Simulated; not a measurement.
# Metal on semiconductor: SiC/AlN/HfN, part 6 of 6

Aim: where the metal's Fermi level sits in the semiconductor's gap in SiC/AlN/HfN, and what the stack passes. The semiconductor is SiC zinc blende(111), undoped, with its far face capped by hydrogen, and the metal is HfN rock salt(111), with AlN zinc blende(111) between them (whole bilayers). After relaxation the nearest pair at the metal is N–Al at 2.33 Å, at a slant. The common net has a side of 3.104 Å, which strains the semiconductor by +0.2 %, the layer between by -0.2 % and the metal by -3.1 %, against typed lattice constants near PBE's. The first steps treat the bulk crystals alone.

PBE DFT, plane waves, PAW files (the session's first sound run).

So far, transmission at the Fermi level (a spin, zone mean): step 5 (the contact's transmission, atomic planes in the barrier 4 …, PBE) 2.6e-4; step 6 (45 atoms, atomic planes in the barrier 6, gap between the …, PBE) 2.2e-5; step 9 (r2SCAN, cutoff 500 eV) 2.3e-4. Also channels of the lower lead: step 5 0.00926; step 9 0.00926.

### 10. A check of the settings

This step: LDA DFT, plane waves, PAW files; ballistic transmission by layer matching between semi-infinite leads; changed: scf.algorithm = "direct_min", basis.xc_grid = 1, hamiltonian.xc = "lda".

This run repeats an earlier one, its twin (the mis run, 4 atomic planes between the electrodes), with three settings changed (hamiltonian.xc, scf.algorithm, basis.xc_grid; files written aside). It is meant to test how much rests on the functional and whether the numerical route changes the result or only the time. Where the input is shown as a difference, that is against the step before, not the twin.

input.yaml

```yaml
crystal:
  lattice:
    - [3.104, 0.0, 0.0]
    - [-1.552, 2.6881428533, 0.0]
    - [0.0, 0.0, 81.8624427437]
  atoms:
    - { symbol: C, position: [0.66666667, 0.33333333, 0.1844557711] }
    - { symbol: Si, position: [0.0, 0.0, 0.1921589485] }
    - { symbol: C, position: [0.0, 0.0, 0.2153305796] }
    - { symbol: Si, position: [0.33333333, 0.66666667, 0.223033757] }
    - { symbol: C, position: [0.33333333, 0.66666667, 0.2462053881] }
    - { symbol: Si, position: [0.66666667, 0.33333333, 0.2539085655] }
    - { symbol: C, position: [0.66666667, 0.33333333, 0.2770801965] }
    - { symbol: Si, position: [0.0, 0.0, 0.284783374] }
    - { symbol: C, position: [0.0, 0.0, 0.307955005] }
    - { symbol: Si, position: [0.33333333, 0.66666667, 0.3156581824] }
    - { symbol: C, position: [0.33333333, 0.66666667, 0.3388298135] }
    - { symbol: Si, position: [0.66666667, 0.33333333, 0.3465329909] }
    - { symbol: C, position: [0.66666667, 0.33333333, 0.369704622] }
    - { symbol: Si, position: [0.0, 0.0, 0.3774077994] }
    - { symbol: C, position: [0.0, 0.0, 0.4005794305] }
    - { symbol: Si, position: [0.33333333, 0.66666667, 0.4082826079] }
    - { symbol: C, position: [0.33333333, 0.66666667, 0.4314542389] }
    - { symbol: Si, position: [0.66666667, 0.33333333, 0.4391574164] }
    - { symbol: C, position: [0.66666667, 0.33333333, 0.4624194282] }
    - { symbol: Si, position: [0.0, 0.0, 0.4699147918] }
    - { symbol: "N", position: [0.0, 0.0, 0.4916988643] }
    - { symbol: Al, position: [0.33333333, 0.66666667, 0.500604957] }
    - { symbol: "N", position: [0.33333333, 0.66666667, 0.5229857401] }
    - { symbol: Al, position: [0.66666667, 0.33333333, 0.5323148653] }
    - { symbol: "N", position: [0.0, 0.0, 0.55047617] }
    - { symbol: Hf, position: [0.33333333, 0.66666667, 0.5654142144] }
    - { symbol: "N", position: [0.66666667, 0.33333333, 0.580703513] }
    - { symbol: Hf, position: [0.0, 0.0, 0.5972553725] }
    - { symbol: "N", position: [0.33333333, 0.66666667, 0.6138072319] }
    - { symbol: Hf, position: [0.66666667, 0.33333333, 0.6303590913] }
    - { symbol: "N", position: [0.0, 0.0, 0.6469109507] }
    - { symbol: Hf, position: [0.33333333, 0.66666667, 0.6634628101] }
    - { symbol: "N", position: [0.66666667, 0.33333333, 0.6800146695] }
    - { symbol: Hf, position: [0.0, 0.0, 0.696566529] }
    - { symbol: "N", position: [0.33333333, 0.66666667, 0.7131183884] }
    - { symbol: Hf, position: [0.66666667, 0.33333333, 0.7296702478] }
    - { symbol: "N", position: [0.0, 0.0, 0.7462221072] }
    - { symbol: Hf, position: [0.33333333, 0.66666667, 0.7627739666] }
    - { symbol: "N", position: [0.66666667, 0.33333333, 0.779325826] }
    - { symbol: Hf, position: [0.0, 0.0, 0.7958776855] }
    - { symbol: "N", position: [0.33333333, 0.66666667, 0.8124295449] }
    - { symbol: Hf, position: [0.66666667, 0.33333333, 0.8289814043] }
    - { symbol: H, position: [0.66666667, 0.33333333, 0.1710185957] }
kpoints:
  mp_grid: { grid: [12, 12, 1] }
scf:
  occupations: { method: fermi_dirac, width: 0.1 }
  max_iter: 150
  algorithm: direct_min
hamiltonian:
  xc: lda
efield:
  axis: 3
  dipole_correction: true
output:
  transmission:
    kmesh: [18, 18]
    e_range: [-2.5, 2.5]
    de: 0.05
    leads: [[8, 10], [33, 35]]
  dos: { projected: true, e_range: [-6, 5], de: 0.05 }
  write_potential: true
  write_density: true
  volumetric_format: npy
basis:
  xc_grid: 1
```

Run with:

```bash
> dft run input.yaml --threads 4 --pin off --max-ram 12288MiB --backend cpu --events-out ev --progress --plain --runs-dir out
```

Numbers of over 12 decimals in the logs are rounded to 6 here.

The log of the run:

```text
[...]
Crystal: 43 atoms, lattice volume = 683.060 Å³
Basis set: ecut = 420 eV, 13293 PW (Γ)
Bands: 231, of which v1, the nominal top of the filled ones, is band 188 counted from 1 (187 counted from 0)
Symmetry: 6 space group operations
[...]
k-points: 19 of 144 (time reversal used)
[...]
SCF iter   1: F=—  HF=-153005.913656 eV  |F-HF|=—  |Δ(HF+E_count)|=         —  Δρ=9.40e-3  dr2=5.52e1  ethr=1.77e-3  p=-0.135 e·Å  D=-3.56e-2 V/Å  ΔV_dip=2.92 eV  dr2_dipole=1.37e1  V_vac-E_F(+/−)=6.01/3.09 eV  ⟨swp⟩=16.1  Hψ=20080  notcnv=7
[...]
SCF iter   9: F=-153005.469549 eV  HF=-153005.469549 eV  |F-HF|=1.88e-8  |Δ(HF+E_count)|=   7.60e-9  Δρ=5.38e-7  dr2=1.74e-8  ethr=1.41e-11  p=-0.077 e·Å  D=-2.03e-2 V/Å  ΔV_dip=1.66 eV  dr2_dipole=2.46e-9  V_vac-E_F(+/−)=4.77/3.11 eV  ⟨swp⟩=3.8  Hψ=9636  notcnv=0
the search or the solves at the SCF's close seem to have found levels that the self-consistency loop had missed (the run counts 1). By its estimate they hold under 1e-12 electrons; where the run keeps them, the occupations were computed again with them
SCF 1 converged in 9 iterations: F = -153005.469549 eV  dr2 = 1.74e-8
[...]
transmission: 189 of 1887 steps passed
transmission: 381 of 1887 steps passed
[...]
transmission: 1887 of 1887 steps passed
[...]
SCF converged after 9 iterations
Stability not checked: this state was not tested for a lower state beside it, because a direct minimisation reached the state, and no test of it is asked (direct_minimisation; see scf.lower_state_search)
Free energy (F): -153005.469549 eV
[...]
Internal energy: -153005.255448 eV  (E = F + TS)
E sigma→0 (E₀):  -153005.362499 eV
Entropy (-TS):   -0.214101 eV (-4.979 meV/atom)
Fermi energy:    9.603442 eV
Dipole field:    D = -0.020314 V/Å  (p = -0.076682 e·Å, saw-weighted, corrected)
Work function:   Φ+ = 4.7673 eV   Φ− = 3.1043 eV
[...]
--- Band table (eV; the first three rows and the last of 19) ---
  k-point 0: bands = [... 184 lower, 8.7473, 9.1212, 9.4895, 9.6200, 9.6200, 9.8821, 9.8821, 9.9197, ... 39 higher]
  k-point 1: bands = [... 184 lower, 8.7780, 9.0825, 9.3013, 9.5831, 9.7490, 9.8196, 9.9784, 10.0758, ... 39 higher]
  k-point 2: bands = [... 184 lower, 8.1991, 8.5669, 9.0117, 9.4967, 9.6700, 10.0040, 10.2199, 10.4077, ... 39 higher]
  k-point 18: bands = [... 184 lower, 9.6741, 10.5223, 10.5633, 10.5641, 10.7238, 10.7806, 10.7817, 11.0650, ... 39 higher]
--- Transmission ---
  basis      : 73 plane waves across, 51 finite elements along
  points     : 37, standing for a mesh of 18 x 18
[...]
channels       : 9.259259e-3 a spin
[...]
slowest decay  : 0.0930 /Å at (0.4444, 0.0000)
[...]
channels       : 1.222222e0 a spin
[...]
slowest decay  : 0.3935 /Å at (0.3333, 0.3333)
  junction   : crystal 0 to crystal 1, 29.00 to 56.86 Å
    transmission   : 2.774717e-4 a spin
[...]
```

Run time: 19 min. Hardware: 4 threads of Intel Xeon Platinum 8488C (Sapphire Rapids), shared host; peak memory 8.2 GiB; 74 min of CPU time.

Numbers from this step:

```
free energy                                         : -153005.4695 eV
Fermi energy                                        : 9.603 eV
transmission at the Fermi level (a spin, zone mean) : 2.77e-4
channels of the upper lead                          : 1.222
potential step in the lower lead                    : 65.2 meV
potential step in the upper lead                    : 21 meV
work function, upper face                           : 4.767 eV
work function, lower face                           : 3.104 eV
dipole moment                                       : -0.07668 e·Å
dipole field                                        : -0.02031 V/Å
```

One spin. Transmission, zone mean against energy, zero at the Fermi level:

```
energy (eV)  transmission, zone mean
     -2.400                  0.00571
     -2.200                  0.00269
     -2.000                   6.1e-4
     -1.800                   9.7e-5
     -1.600                   1.9e-5
     -1.400                        0
     -1.200                        0
     -1.000                        0
     -0.800                        0
     -0.600                        0
     -0.400                        0
     -0.200                        0
      0.000                   2.8e-4
      0.200                   6.9e-4
      0.400                  0.00162
      0.600                  0.00274
      0.800                  0.00496
      1.000                  0.00534
      1.200                  0.00877
      1.400                   0.0121
      1.600                   0.0208
      1.800                   0.0210
      1.950                   0.0309
      2.000                   0.0253
      2.200                   0.0363
      2.400                   0.0500
```

One spin. The open channels, zone mean by energy, zero at the Fermi level:

```
energy (eV)  lower lead  upper lead
      -2.50        1.24       0.287
      -2.35       0.972       0.324
      -2.25       0.898       0.324
      -2.10       0.676       0.417
      -1.95       0.583       0.417
      -1.80       0.435       0.528
      -1.70       0.306       0.565
      -1.55       0.194       0.620
      -1.40      0.0648       0.694
      -1.30           0       0.694
      -1.15           0       0.735
      -1.00           0       0.901
      -0.90           0       0.957
      -0.75           0       0.994
      -0.60           0        1.07
      -0.45           0        1.07
      -0.35           0        1.07
      -0.20           0        1.09
      -0.05           0        1.19
       0.00     0.00926        1.22
       0.05     0.00926        1.24
       0.20      0.0278        1.35
       0.35      0.0648        1.48
       0.45       0.102        1.48
       0.60       0.120         1.5
       0.75       0.176        1.57
       0.90       0.176        1.63
       1.00       0.213        1.67
       1.15       0.306        1.61
       1.30       0.306        1.56
       1.40       0.343        1.67
       1.55       0.398        1.63
       1.70       0.472        1.70
       1.80       0.528        1.72
       1.95       0.602        1.61
       2.10       0.602        1.75
       2.25       0.639        1.99
       2.35       0.713        1.92
       2.50       0.843        2.19
```

Transmission over k1 and k2. At 0.0000 eV from the Fermi level.

Values in units of 1e-2, 12 rows by 16 columns, each cell a mean:
```
0.0 0.0 0.0 0.0 0.0 0.0 0.0 0.0 0.0 0.0 0.0 0.0 0.0 0.0 0.0 0.0
0.0 0.0 0.0 0.0 0.0 0.0 0.0 0.0 0.0 0.0 0.0 0.0 0.0 0.0 0.0 0.0
0.0 0.0 0.0 0.0 0.0 0.0 0.0 0.0 0.0 0.0 0.0 0.0 0.0 0.0 0.0 0.0
0.0 0.0 0.0 0.0 0.0 0.0 0.0 0.0 0.0 0.0 0.0 0.0 0.0 0.0 0.0 0.0
0.0 0.0 0.0 0.0 0.0 0.0 0.0 0.0 0.0 0.0 0.0 0.0 0.0 0.0 0.0 0.0
1.8 0.0 0.0 0.0 0.0 0.0 0.0 0.0 0.0 0.0 0.0 0.0 0.0 0.0 0.0 0.0
0.0 0.0 0.0 0.0 0.0 0.0 0.0 0.0 0.0 0.0 0.0 0.0 0.0 0.0 0.0 0.0
0.0 0.0 0.0 0.0 0.0 0.0 0.0 0.0 0.0 0.0 0.0 0.0 0.0 0.0 0.0 0.0
0.0 0.0 0.0 0.0 0.0 0.0 0.0 0.0 0.0 0.0 0.0 0.0 0.0 0.0 0.0 0.0
0.0 0.0 0.0 0.0 0.0 0.0 0.0 0.0 0.0 0.0 0.0 0.0 0.0 0.0 0.0 0.0
0.0 0.0 0.0 0.0 0.0 0.0 0.0 0.0 0.0 0.0 0.0 0.0 0.0 0.0 0.0 0.0
1.8 0.0 0.0 0.0 0.0 0.0 0.0 0.0 1.8 0.0 0.0 0.0 0.0 0.0 0.0 0.0
```
Columns: k1 (b1) from -0.5 to 0.444; rows upwards: k2 (b2) from -0.5 to 0.444.

Projected DOS an atom over height of the atomic layer and energy from the Fermi level. Layers: H C Si C Si C Si C Si C Si C Si C Si C Si C Si C Si N Al N Al N Hf N Hf N Hf N Hf N Hf N Hf N Hf N Hf N Hf; projections on atoms miss part of the total, and the computed bands can run out at the top of the range; a column is the mean of 3 neighbouring layers, the last of those left over.

Values in states/eV, 22 rows by 15 columns, each cell a mean:
```
0.18 0.17 0.18 0.13 0.14 0.13 0.15 0.13 0.59 0.45 0.94 0.57 0.96 0.56 0.55
0.25 0.26 0.35 0.30 0.33 0.25 0.32 0.21 0.64 0.72 1.04 0.67 1.06 0.65 1.03
0.29 0.32 0.36 0.30 0.36 0.30 0.41 0.33 0.51 0.53 0.88 0.55 0.85 0.59 1.72
0.22 0.23 0.31 0.28 0.36 0.32 0.32 0.28 0.46 0.57 0.84 0.53 0.85 0.55 1.07
0.17 0.15 0.15 0.14 0.17 0.19 0.27 0.16 0.38 0.47 0.80 0.53 0.83 0.51 1.36
0.08 0.13 0.17 0.13 0.15 0.12 0.15 0.08 0.31 0.33 0.52 0.35 0.51 0.40 1.29
0.04 0.09 0.08 0.09 0.11 0.13 0.16 0.06 0.25 0.27 0.49 0.31 0.50 0.37 0.89
0.02 0.07 0.08 0.07 0.08 0.06 0.08 0.03 0.21 0.27 0.44 0.30 0.42 0.34 0.70
0.01 0.03 0.05 0.04 0.05 0.07 0.09 0.03 0.16 0.24 0.41 0.26 0.41 0.26 0.70
0.00 0.01 0.01 0.02 0.02 0.03 0.03 0.01 0.13 0.24 0.37 0.24 0.40 0.21 1.36
0.00 0.00 0.00 0.00 0.00 0.00 0.00 0.01 0.11 0.21 0.31 0.22 0.31 0.15 1.52
0.00 0.00 0.00 0.00 0.00 0.00 0.00 0.01 0.08 0.19 0.26 0.19 0.26 0.19 1.19
0.05 0.04 0.02 0.03 0.01 0.00 0.00 0.01 0.07 0.15 0.22 0.15 0.21 0.14 0.61
0.17 0.25 0.19 0.29 0.14 0.13 0.02 0.26 0.09 0.10 0.14 0.11 0.15 0.22 0.88
0.23 0.45 0.31 0.43 0.28 0.37 0.15 0.56 0.34 0.11 0.10 0.07 0.10 0.09 0.18
0.34 0.67 0.44 0.62 0.43 0.57 0.32 0.87 0.85 0.15 0.07 0.06 0.09 0.06 0.09
0.34 0.63 0.43 0.62 0.45 0.64 0.40 0.46 0.47 0.15 0.07 0.09 0.07 0.05 0.03
0.36 0.64 0.50 0.61 0.46 0.60 0.47 0.64 0.39 0.20 0.20 0.27 0.18 0.21 0.08
0.31 0.62 0.50 0.60 0.51 0.61 0.45 0.64 0.38 0.39 0.40 0.55 0.39 0.53 0.24
0.33 0.52 0.39 0.50 0.41 0.56 0.48 0.65 0.39 0.67 0.63 0.75 0.64 0.85 0.40
0.32 0.38 0.34 0.43 0.36 0.46 0.41 0.53 0.51 1.47 1.26 1.60 1.21 1.52 0.52
0.38 0.31 0.32 0.35 0.33 0.37 0.30 0.43 0.46 1.41 0.99 1.21 1.05 1.26 0.39
```
Columns: height of the atomic layer (Å) from 14.9 to 67.9 (not evenly spaced); rows upwards: energy from the Fermi level (eV) from -6 to 5.

The mean transmission between -2.50 and +2.50 eV is 0.00820 against 0.00741 in the twin: a change of +11 %, at 4.2 times the CPU time.

### 11. Outcome

* valence edge of the semiconductor lead against the Fermi level, 4 planes: -1.40 eV
* conduction edge of the semiconductor lead against the Fermi level, 4 planes: +0.00 eV
* valence edge of the semiconductor lead against the Fermi level, 6 planes: -1.40 eV
* conduction edge of the semiconductor lead against the Fermi level, 6 planes: +0.00 eV
* valence edge of the semiconductor lead against the Fermi level, 8 planes: -1.40 eV
* conduction edge of the semiconductor lead against the Fermi level, 8 planes: +0.00 eV
* valence edge of the semiconductor lead against the Fermi level, r2SCAN: -1.75 eV
* conduction edge of the semiconductor lead against the Fermi level, r2SCAN: +0.00 eV

In words: The metal's Fermi level lies at the conduction edge of the semiconductor (edges at -1.40 and +0.00 eV), so no Schottky barrier is left for electrons in the semiconductor, and the layer between limits the current. The edges are read from the typed mesh and energy grid, to 0.05 eV at best; the semiconductor's potential still steps by 66 meV a period, so they depend on where the lead is cut. Adding 4 atomic planes to the layer under the metal moves the conduction edge by +0.00 eV, about one grid step or less. r2SCAN moves the edges to -1.75 and +0.00 eV, 1.75 eV apart on the grid against 1.40 eV. The semiconductor is undoped and only a few nanometres thick, with its far face capped by hydrogen. A semilocal functional narrows gaps, and the two barriers add up to the gap, so their sum is too small. No spin-orbit coupling, phonons, disorder or image charges enter; the interfaces are ordered, one cell wide and lattice-matched by strain. Semilocal gaps are too small, which can bring a band edge of the barrier nearer to the Fermi level than it is.

[Logs are printed without paths, hosts, clocks, repeated set-up lines and the standing remarks that a program may print on its own settings, such as how far it seeks lower states.]

[Hosts, paths, dates, database ids (printed as entryN), source tags and the programs' standing remarks are cut or masked in the printed files.]
